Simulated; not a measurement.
Computed results, one entry a study.

```json
{"subject": "Y2C(OH)2 MXene monolayer in a perpendicular field", "lattice_ang": [[3.565, -0.0, 0.0], [-1.7825, 3.0874, 0.0], [0.0, 0.0, 25.2723]], "atoms": [["H", 0.3333, 0.6667, 0.3561], ["O", 0.3333, 0.6667, 0.3944], ["Y", 0.6667, 0.3333, 0.4457], ["C", 0.0, 1.0, 0.5], ["Y", 0.3333, 0.6667, 0.5543], ["O", 0.6667, 0.3333, 0.6056], ["H", 0.6667, 0.3333, 0.6439]], "method": "plane-wave DFT, PBE-D4, built-in PAW (and 3 further levels or steps)", "program": "unnamed code", "settings_of_one_run": "cutoff 420 eV, 18×18×1 k-mesh, smearing width 0.05 eV, 1 layers, stack Y2C(OH)2 MXene monolayer, PAW set soft 2", "cost": "11 runs, 6.2 min in all on 4 threads of Arm Neoverse V1, shared host (the runs of this entry)", "notes": "The program’s warnings: xc potential rough in thin density. Semilocal functionals give gaps that are too small, and excitons are not included. The field series itself is without spin-orbit coupling. The MXene’s terminations sit over the metal atoms of its far layer; the site over carbon or nitrogen, which some compounds prefer, was not run.", "results": {"gap_without_field": "0.459 eV", "ionisation_energy_upper_face": "1.64 eV", "electron_affinity_upper_face": "1.19 eV", "equivalent_conductor_thickness_atoms_held": "8.02 Å"}}
```

[Logs are printed without paths, hosts, clocks, repeated set-up lines and the standing remarks that a program may print on its own settings, such as how far it seeks lower states.]

[Hosts, paths, dates, database ids (printed as entryN), source tags and the programs' standing remarks are cut or masked in the printed files.]

[Maps of the electrostatic potential energy from the program leave out the sawtooth potential of an applied field or a dipole correction, so their vacuum need not be flat; planar profiles and work functions include it.]
